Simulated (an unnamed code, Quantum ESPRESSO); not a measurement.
# The work function of Pb(111), 5 layers, one monolayer of O on fcc sites, level by level, part 3 of 6

Wanted: work functions and the surface dipole of Pb(111), 5 layers, one monolayer of O on fcc sites at several levels, with their cost.

Quantum ESPRESSO 7.5; plane-wave DFT, PBE, GBRV ultrasoft pseudopotentials; geometry and cross-check by the unnamed code with PAW datasets.

So far. Step 4 (Electrostatic potential): The vacuum is flat to 0.3 meV/Å, so its level is well defined. Inside the slab the curve depends on the local part of the pseudopotentials; only the vacuum level has a meaning of its own. Step 5 (Planar and running averages): Where the running mean is not flat inside, average.x's window, rounded to the grid, doesn't match the spacings there.

### 6. Valence density

The density shows how far the electrons spill into the vacuum.

The input, rho.in:

```
&inputpp
  prefix = 'scf'
  outdir = './out'
  filplot = 'rho.dat'
  plot_num = 0
/
```

The run is started by

```console
> OMP_NUM_THREADS=1 mpirun -n 4 pp.x -in rho.in > rho.out
```

Output:

```text
[banner, memory and clock lines left out]
Program POST-PROC v.7.5 starts

          URL

     ./out/scf.save/

     IMPORTANT: XC functional enforced from input :
     Exchange-correlation= PBE
                           (   1   4   3   4   0   0   0)
     Any further DFT definition will be discarded
     Please, verify this is what you really want

     Check: negative core charge=   -0.000007

     negative rho (up, down):  8.972E-02 0.000E+00

     Adding external electric field

     Computed dipole along edir(3) :
        Dipole               -0.2833 Ry au,         -0.7202 Debye
        Dipole field         -0.0016 Ry au,

        Potential amp.        0.1804 Ry
        Total length         55.2070 bohr

     Calling punch_plot, plot_num =   0
     Writing data to file  rho.dat
     Message from routine chdens:
     namelist plot not found or invalid, exiting
```

This step gave:

| Quantity | Value |
| --- | --- |
| electrons by integration | 76.00 e |

The valence density, planar mean oscillates, so the rows of the table below give means over windows of 1 Å about each position, cut where the curve ends. Its maxima inside the range that stand out by 2 % of the span (Å: e/Å³): 8.1: 0.937, 11.3: 0.934, 13.9: 0.936, 17.0: 0.938, 20.9: 1.000. Its minima: 9.7: 0.107, 12.6: 0.105, 15.4: 0.106, 18.7: 0.0352.

Mean over planes. The valence density, planar mean by z; means over each step:

```csv
z (Å),"valence density, planar mean (e/Å³)"
4,6.4e-5
5,6.7e-4
6,0.00732
7,0.0918
8,0.747
9,0.447
10,0.173
11,0.827
12,0.337
13,0.228
14,0.861
15,0.246
16,0.312
17,0.839
18,0.153
19,0.0533
20,0.518
21,0.893
22,0.411
23,0.0185
24,6.2e-4
25,2.6e-5
```

Valence density in the ca plane at fractional y = 0.333, with atoms of Pb and O within 0.2 Å of it. It is the smooth field of the valence electrons, not physical close to the nuclei.

Ten steps, logarithmic in the rise over the least value, from '0' (0.0 e/Å³) to '9' (6.4 e/Å³), each cell a mean:
```
12222212234443111123454321000000000000000000
12222212234543211123454321000000000000000000
22333222234432111123444321100000000000000000
34665422223322100112234554200000000000000000
47998632122221100011235886410000000000000000
58969742111111100001247998520000000000000000
47989632112211100001246897420000000000000000
35787532222221100011234665310000000000000000
23444322233332110112333332100000000000000000
```
Columns run along c (16.0 Å, from fractional 0.43 to 0.96 of the cell), rows up along a (3.5 Å). Atoms in or near the plane, at fractional coordinates: Pb at (0.46, 0.33), O at (0.71, 0.33).

The density integrates to 76.000 electrons, as the 76 of the input ask.

### 7. Projections on atomic orbitals

projwfc.x splits the states by atom and orbital; the spilling says how much the atomic basis misses.

The input, pdos.in:

```
&projwfc
  prefix = 'scf'
  outdir = './out'
  filpdos = 'pdos'
  Emin = -5.159
  Emax = 6.841
  DeltaE = 0.1
  ngauss = 0
  degauss = 0.01
/
```

The run is started by

```console
> OMP_NUM_THREADS=1 mpirun -n 4 projwfc.x -in pdos.in > pdos.out
```

Output:

```text
[banner, memory and clock lines left out]
Program PROJWFC v.7.5 starts

          URL

     ./out/scf.save/

     IMPORTANT: XC functional enforced from input :
     Exchange-correlation= PBE
                           (   1   4   3   4   0   0   0)
     Any further DFT definition will be discarded
     Please, verify this is what you really want

     Check: negative core charge=   -0.000007

     negative rho (up, down):  8.972E-02 0.000E+00

     Adding external electric field

     Computed dipole along edir(3) :
        Dipole               -0.2833 Ry au,         -0.7202 Debye
        Dipole field         -0.0016 Ry au,

        Potential amp.        0.1804 Ry
        Total length         55.2070 bohr

     Gaussian broadening (read from input): ngauss,degauss=   0    0.010000

     Calling projwave ....
     one sub-group per band group will be used

     linear algebra parallelized on   4 procs

  Problem Sizes
  natomwfc =           49
  nx       =           25
  nbnd     =           46
  nkstot   =           74
  npwx     =         2450
  nkb      =          103

     Atomic states used for projection
     (read from pseudopotential files):

     state #   1: atom   1 (Pb ), wfc  1 (l=2 m= 1)
     state #   2: atom   1 (Pb ), wfc  1 (l=2 m= 2)
     state #   3: atom   1 (Pb ), wfc  1 (l=2 m= 3)
     state #   4: atom   1 (Pb ), wfc  1 (l=2 m= 4)
     state #   5: atom   1 (Pb ), wfc  1 (l=2 m= 5)
     state #   6: atom   1 (Pb ), wfc  2 (l=0 m= 1)
     state #   7: atom   1 (Pb ), wfc  3 (l=1 m= 1)
     state #   8: atom   1 (Pb ), wfc  3 (l=1 m= 2)
     state #   9: atom   1 (Pb ), wfc  3 (l=1 m= 3)
     state #  10: atom   2 (Pb ), wfc  1 (l=2 m= 1)
     state #  11: atom   2 (Pb ), wfc  1 (l=2 m= 2)
     state #  12: atom   2 (Pb ), wfc  1 (l=2 m= 3)
     state #  13: atom   2 (Pb ), wfc  1 (l=2 m= 4)
     state #  14: atom   2 (Pb ), wfc  1 (l=2 m= 5)
     state #  15: atom   2 (Pb ), wfc  2 (l=0 m= 1)
     state #  16: atom   2 (Pb ), wfc  3 (l=1 m= 1)
     state #  17: atom   2 (Pb ), wfc  3 (l=1 m= 2)
     state #  18: atom   2 (Pb ), wfc  3 (l=1 m= 3)
     state #  19: atom   3 (Pb ), wfc  1 (l=2 m= 1)
     state #  20: atom   3 (Pb ), wfc  1 (l=2 m= 2)
     state #  21: atom   3 (Pb ), wfc  1 (l=2 m= 3)
     state #  22: atom   3 (Pb ), wfc  1 (l=2 m= 4)
     state #  23: atom   3 (Pb ), wfc  1 (l=2 m= 5)
     state #  24: atom   3 (Pb ), wfc  2 (l=0 m= 1)
     state #  25: atom   3 (Pb ), wfc  3 (l=1 m= 1)
     state #  26: atom   3 (Pb ), wfc  3 (l=1 m= 2)
     state #  27: atom   3 (Pb ), wfc  3 (l=1 m= 3)
     state #  28: atom   4 (Pb ), wfc  1 (l=2 m= 1)
     state #  29: atom   4 (Pb ), wfc  1 (l=2 m= 2)
     state #  30: atom   4 (Pb ), wfc  1 (l=2 m= 3)
     state #  31: atom   4 (Pb ), wfc  1 (l=2 m= 4)
     state #  32: atom   4 (Pb ), wfc  1 (l=2 m= 5)
     state #  33: atom   4 (Pb ), wfc  2 (l=0 m= 1)
     state #  34: atom   4 (Pb ), wfc  3 (l=1 m= 1)
     state #  35: atom   4 (Pb ), wfc  3 (l=1 m= 2)
     state #  36: atom   4 (Pb ), wfc  3 (l=1 m= 3)
     state #  37: atom   5 (Pb ), wfc  1 (l=2 m= 1)
     state #  38: atom   5 (Pb ), wfc  1 (l=2 m= 2)
     state #  39: atom   5 (Pb ), wfc  1 (l=2 m= 3)
     state #  40: atom   5 (Pb ), wfc  1 (l=2 m= 4)
     state #  41: atom   5 (Pb ), wfc  1 (l=2 m= 5)
     state #  42: atom   5 (Pb ), wfc  2 (l=0 m= 1)
     state #  43: atom   5 (Pb ), wfc  3 (l=1 m= 1)
     state #  44: atom   5 (Pb ), wfc  3 (l=1 m= 2)
     state #  45: atom   5 (Pb ), wfc  3 (l=1 m= 3)
     state #  46: atom   6 (O  ), wfc  1 (l=0 m= 1)
     state #  47: atom   6 (O  ), wfc  2 (l=1 m= 1)
     state #  48: atom   6 (O  ), wfc  2 (l=1 m= 2)
     state #  49: atom   6 (O  ), wfc  2 (l=1 m= 3)

[... projections of each state ...]
Lowdin Charges:

     Atom #   1: total charge =  13.9709, s =  1.8324,
     Atom #   1: total charge =  13.9709, p =  2.1456, pz=  0.6953, px=  0.7251, py=  0.7251,
     Atom #   1: total charge =  13.9709, d =  9.9929, dz2=  1.9987, dxz=  1.9990, dyz=  1.9990, dx2-y2=  1.9981, dxy=  1.9981,
     Atom #   2: total charge =  13.9847, s =  1.8312,
     Atom #   2: total charge =  13.9847, p =  2.1626, pz=  0.7326, px=  0.7150, py=  0.7150,
     Atom #   2: total charge =  13.9847, d =  9.9908, dz2=  1.9978, dxz=  1.9984, dyz=  1.9984, dx2-y2=  1.9982, dxy=  1.9982,
     Atom #   3: total charge =  13.9805, s =  1.8290,
     Atom #   3: total charge =  13.9805, p =  2.1606, pz=  0.7284, px=  0.7161, py=  0.7161,
     Atom #   3: total charge =  13.9805, d =  9.9909, dz2=  1.9979, dxz=  1.9984, dyz=  1.9984, dx2-y2=  1.9982, dxy=  1.9982,
     Atom #   4: total charge =  13.9825, s =  1.8279,
     Atom #   4: total charge =  13.9825, p =  2.1620, pz=  0.7080, px=  0.7270, py=  0.7270,
     Atom #   4: total charge =  13.9825, d =  9.9926, dz2=  1.9985, dxz=  1.9990, dyz=  1.9990, dx2-y2=  1.9981, dxy=  1.9981,
     Atom #   5: total charge =  13.2264, s =  1.7367,
     Atom #   5: total charge =  13.2264, p =  1.5034, pz=  0.5501, px=  0.4767, py=  0.4767,
     Atom #   5: total charge =  13.2264, d =  9.9862, dz2=  1.9993, dxz=  1.9967, dyz=  1.9967, dx2-y2=  1.9968, dxy=  1.9968,
     Atom #   6: total charge =   6.6969, s =  1.8187,
     Atom #   6: total charge =   6.6969, p =  4.8782, pz=  1.7518, px=  1.5632, py=  1.5632,
     Atom #   6: total charge =   6.6969, d =  0.0000, dz2=  0.0000, dxz=  0.0000, dyz=  0.0000, dx2-y2=  0.0000, dxy=  0.0000,
     Spilling Parameter:   0.0021
```

This step gave:

- spilling of the projection: 0.0021

Projected DOS an atom over height of the atomic layer and energy from the Fermi level. Columns are the atomic layers from the bottom up.

Ten even steps from '_' (0.00 states/eV) to '@' (2.71 states/eV), each cell a mean:
```
::::::::____
--::::--..__
......::____
::....::____
::....::____
::......__..
::::..::--##
::::::::__..
::------__..
..::::..__==
__......::@@
__....__::++
________..--
__________..
____________
____________
____________
____________
____________
::::::::____
::::::::____
::::::::@@--
```
Columns: height of the atomic layer (Å) from 8.3 to 21.6 (not evenly spaced); rows upwards: energy from the Fermi level (eV) from -8.00 to 1.50.

The atomic orbitals miss 0.2 % of the occupied states; for empty states the projections can miss much more.

### 8. SCF with pw.x: open boundaries by the effective screening medium

Open boundaries by another road: assume_isolated = 'esm' with bc1, the slab centred on z = 0.

The input, esm.in:

```
&control
  prefix = 'esm'
  outdir = './out'
  pseudo_dir = './pseudo'
  calculation = 'scf'
  tprnfor = .true.
/
&system
  ibrav = 0
  nat = 6
  ntyp = 2
  ecutwfc = 40
  ecutrho = 200
  occupations = 'smearing'
  smearing = 'mv'
  degauss = 0.02
  assume_isolated = 'esm'
  esm_bc = 'bc1'
/
&electrons
  conv_thr = 1e-07
  mixing_beta = 0.4
  electron_maxstep = 120
  mixing_mode = 'local-TF'
/
ATOMIC_SPECIES
  Pb  207.2000  pb_pbe_v1.uspp.F.UPF
  O   15.9990  o_pbe_v1.2.uspp.F.UPF
CELL_PARAMETERS angstrom
  3.50017856689006 0.00000000002887 0.00000000000000
  1.75008928342003 3.03124355672304 0.00000000000000
  0.00000000000000 0.00000000000000 30.43153533000000
ATOMIC_POSITIONS crystal
  Pb  0.666666666667 0.666666666667 -0.218652280787
  Pb  0.000000000000 0.000000000000 -0.124740363387
  Pb  0.333333333333 0.333333333333 -0.030828445987
  Pb  0.666666666667 0.666666666667 0.063170295669
  Pb  -0.000000000000 0.000000000000 0.185677271993
  O   0.333333333333 0.333333333333 0.218652280787
K_POINTS automatic
  12 12 1 0 0 0
```

The run is started by

```console
> OMP_NUM_THREADS=1 mpirun -n 4 pw.x -nk 4 -in esm.in > esm.out
```

Output:

```text
[banner, memory and clock lines left out]
Program PWSCF v.7.5 starts
[citation notice left out]

[...]
Message from routine setup:
[...]
bravais-lattice index     =            0
     lattice parameter (alat)  =       6.6144  a.u.
     unit-cell volume          =    2178.8709 (a.u.)^3
     number of atoms/cell      =            6
     number of atomic types    =            2
     number of electrons       =        76.00
     number of Kohn-Sham states=           46
     kinetic-energy cutoff     =      40.0000  Ry
     charge density cutoff     =     200.0000  Ry
     scf convergence threshold =      1.0E-07
     mixing beta               =       0.4000
     number of iterations used =            8  local-TF  mixing
     Exchange-correlation= SLA  PW   PBE  PBE
                           (   1   4   3   4   0   0   0)

     Effective Screening Medium Method
     Boundary Conditions: Vacuum-Slab-Vacuum
     total charge in unit cell        =   0.0000
     grid points for fit at edges     =        4

[...]
PseudoPot. # 1 for Pb read from file:
     ./pseudo/pb_pbe_v1.uspp.F.UPF
     Pseudo is Ultrasoft + core correction, Zval = 14.0
     Generated by new atomic code, or converted to UPF format
     Using radial grid of  899 points,  6 beta functions with:
                l(1) =   0
                l(2) =   0
                l(3) =   1
                l(4) =   1
                l(5) =   2
                l(6) =   2
     Q(r) pseudized with  6 coefficients,  rinner =    1.000   1.000   1.000
                                                       1.000   1.000

     PseudoPot. # 2 for O  read from file:
     ./pseudo/o_pbe_v1.2.uspp.F.UPF
     Pseudo is Ultrasoft + core correction, Zval =  6.0
     Generated by new atomic code, or converted to UPF format
     Using radial grid of  737 points,  5 beta functions with:
                l(1) =   0
                l(2) =   0
                l(3) =   1
                l(4) =   1
                l(5) =   2
     Q(r) pseudized with  8 coefficients,  rinner =    0.900   0.900   0.900
                                                       0.900   0.900

     atomic species   valence    mass     pseudopotential
     Pb               14.00   207.20000     Pb( 1.00)
     O                 6.00    15.99900     O ( 1.00)

      6 Sym. Ops. (no inversion) found

[...]
number of k points=    19  Marzari-Vanderbilt smearing, width (Ry)=  0.0200
[...]
Dense  grid:   103969 G-vectors     FFT dimensions: (  30,  30, 270)

     Smooth grid:    74349 G-vectors     FFT dimensions: (  27,  27, 240)

     Check: negative core charge=   -0.000007

     Initial potential from superposition of free atoms

     starting charge      75.9882, renormalised to      76.0000

     negative rho (up, down):  8.452E-02 0.000E+00
     Starting wfcs are   49 randomized atomic wfcs

     Self-consistent Calculation

     iteration #  1     ecut=    40.00 Ry     beta= 0.40
     Davidson diagonalization with overlap
     ethr =  1.00E-02,  avg # of iterations =  1.3

     negative rho (up, down):  8.356E-02 0.000E+00

     total energy              =    -852.88894094 Ry
     estimated scf accuracy    <       1.06831486 Ry

     iteration #  2     ecut=    40.00 Ry     beta= 0.40
[...]
negative rho (up, down):  8.302E-02 0.000E+00

[...]
total energy              =    -852.90897158 Ry
     estimated scf accuracy    <       0.32676983 Ry

     iteration #  3     ecut=    40.00 Ry     beta= 0.40
[...]
c_bands:  1 eigenvalues not converged
[...]
negative rho (up, down):  8.534E-02 0.000E+00

[...]
total energy              =    -852.99481806 Ry
     estimated scf accuracy    <       0.06150607 Ry

     iteration #  4     ecut=    40.00 Ry     beta= 0.40
[...]
c_bands:  3 eigenvalues not converged
     c_bands:  5 eigenvalues not converged
     c_bands:  3 eigenvalues not converged
[...]
negative rho (up, down):  8.584E-02 0.000E+00

[...]
total energy              =    -853.04025152 Ry
     estimated scf accuracy    <       0.16443540 Ry

     iteration #  5     ecut=    40.00 Ry     beta= 0.40
[...]
c_bands:  1 eigenvalues not converged
     c_bands:  3 eigenvalues not converged
[...]
negative rho (up, down):  8.620E-02 0.000E+00

[...]
total energy              =    -853.01898582 Ry
     estimated scf accuracy    <       0.11609385 Ry

     iteration #  6     ecut=    40.00 Ry     beta= 0.40
[...]
negative rho (up, down):  8.623E-02 0.000E+00

[...]
total energy              =    -853.02977775 Ry
     estimated scf accuracy    <       0.01789446 Ry

[...]
iteration # 20     ecut=    40.00 Ry     beta= 0.40
[...]
c_bands:  1 eigenvalues not converged
     c_bands:  1 eigenvalues not converged
[...]
negative rho (up, down):  8.714E-02 0.000E+00

[...]
total energy              =    -853.03061526 Ry
     estimated scf accuracy    <       0.00000169 Ry

     iteration # 21     ecut=    40.00 Ry     beta= 0.40
[...]
negative rho (up, down):  8.716E-02 0.000E+00

[...]
total energy              =    -853.03060664 Ry
     estimated scf accuracy    <       0.00000031 Ry

     iteration # 22     ecut=    40.00 Ry     beta= 0.40
[...]
c_bands:  1 eigenvalues not converged
     c_bands:  1 eigenvalues not converged
[...]
negative rho (up, down):  8.716E-02 0.000E+00

[...]
total energy              =    -853.03059986 Ry
     estimated scf accuracy    <       0.00000071 Ry

     iteration # 23     ecut=    40.00 Ry     beta= 0.40
[...]
negative rho (up, down):  8.721E-02 0.000E+00

[...]
End of self-consistent calculation

          k = 0.0000 0.0000 0.0000 (  9415 PWs)   bands (ev):

   -23.3388 -22.1498 -22.1361 -22.1276 -22.1154 -22.1082 -22.1082 -22.1027
   -22.1027 -22.0856 -22.0856 -22.0713 -22.0713 -21.9833 -21.9833 -21.9673
   -21.9673 -21.9206 -21.9206 -21.8645 -21.8645 -21.7426 -21.7426 -21.5144
   -21.5144 -21.4685 -16.5648 -15.8839 -14.8579 -13.7519 -12.9197  -8.5052
    -7.3888  -7.3888  -6.8155  -6.4129  -4.5215  -2.8924  -1.6633  -0.7250
     0.2399   0.7221   0.7223   0.7783   1.2198   1.2218

          k =-0.0000 0.0962 0.0000 (  9379 PWs)   bands (ev):

   -23.3482 -22.1448 -22.1339 -22.1269 -22.1148 -22.1040 -22.0973 -22.0955
   -22.0877 -22.0835 -22.0698 -22.0686 -22.0563 -21.9932 -21.9876 -21.9710
   -21.9671 -21.9264 -21.9203 -21.8753 -21.8636 -21.7327 -21.7247 -21.5483
   -21.5165 -21.3878 -16.4463 -15.7674 -14.7478 -13.6554 -12.8878  -8.3862
    -7.6489  -7.4430  -6.7473  -6.2351  -4.3676  -2.7642  -1.5660  -0.6898
    -0.5810  -0.0608   0.2400   0.2870   0.7605   0.8584

[...]
the Fermi energy is    -5.0659 ev

!    total energy              =    -853.03057898 Ry
     estimated scf accuracy    <       0.00000007 Ry
     smearing contrib. (-TS)   =      -0.00020590 Ry
     internal energy E=F+TS    =    -853.03037308 Ry

     The total energy is F=E-TS. E is the sum of the following terms:
     one-electron contribution =   19034.75090470 Ry
     hartree contribution      =   -9503.59180125 Ry
     xc contribution           =    -324.16355829 Ry
     ewald contribution        =  -10060.02591825 Ry

     convergence has been achieved in  23 iterations

     negative rho (up, down):  8.721E-02 0.000E+00

     Forces acting on atoms (cartesian axes, Ry/au):

     atom    1 type  1   force =    -0.00000000   -0.00000000    0.00152841
     atom    2 type  1   force =     0.00000000    0.00000000   -0.00893125
     atom    3 type  1   force =     0.00000000    0.00000000    0.00771368
     atom    4 type  1   force =     0.00000000    0.00000000   -0.00062257
     atom    5 type  1   force =     0.00000000    0.00000000    0.00170820
     atom    6 type  2   force =    -0.00000000   -0.00000000   -0.00080019

     Total force =     0.012064     Total SCF correction =     0.001807
     SCF correction compared to forces is large: reduce conv_thr to get better values

[...]
```

This step gave:

- free energy: -11606.0723 eV
- Fermi energy: -5.066 eV
- vacuum line at the lower end of the cell, over the Fermi level: 3.788 eV
- vacuum line at the upper end of the cell, over the Fermi level: 6.344 eV

The potential energy, planar mean oscillates, so the rows of the table below give means over windows of 2.82 Å about each position, cut where the curve ends. Its maxima inside the range that stand out by 2 % of the span (Å: eV): -5.2: 1.23, -2.4: 1.15, 0.5: 1.22, 3.8: 2.91. Its minima: -6.7: -16.1, -3.8: -16.2, -0.9: -16.2, 1.9: -16.1, 5.6: -15.9.

Electrostatic potential energy of an electron; zero at the Fermi level. The potential energy, planar mean by z; means over each step:

```csv
z (Å),"potential energy, planar mean (eV)"
-13.81,3.79
-10.99,3.78
-8.17,-0.784
-5.35,-6.42
-2.53,-6.49
0.29,-6.43
3.11,-3.43
5.93,-7.74
8.75,6.13
11.57,6.34
14.39,6.34
```

The vacuum levels are read from the outermost 0.7 Å of the cell on either side.

The run needed 23 iterations to bring the estimated error under 1e-07 Ry; the largest force on any atom, held or free, is 0.23 eV/Å.

The upper level is 6.344 eV against 6.337 eV from the periodic run.

(Continued in part 4 of 6.)

[Logs are printed without paths, hosts, clocks, repeated set-up lines and the standing remarks that a program may print on its own settings, such as how far it seeks lower states.]

[Hosts, paths, dates, database ids (printed as entryN), source tags and the programs' standing remarks are cut or masked in the printed files.]

[Maps of the electrostatic potential energy from the unnamed code leave out the sawtooth potential of an applied field or a dipole correction, so their vacuum need not be flat; planar profiles and work functions include it.]
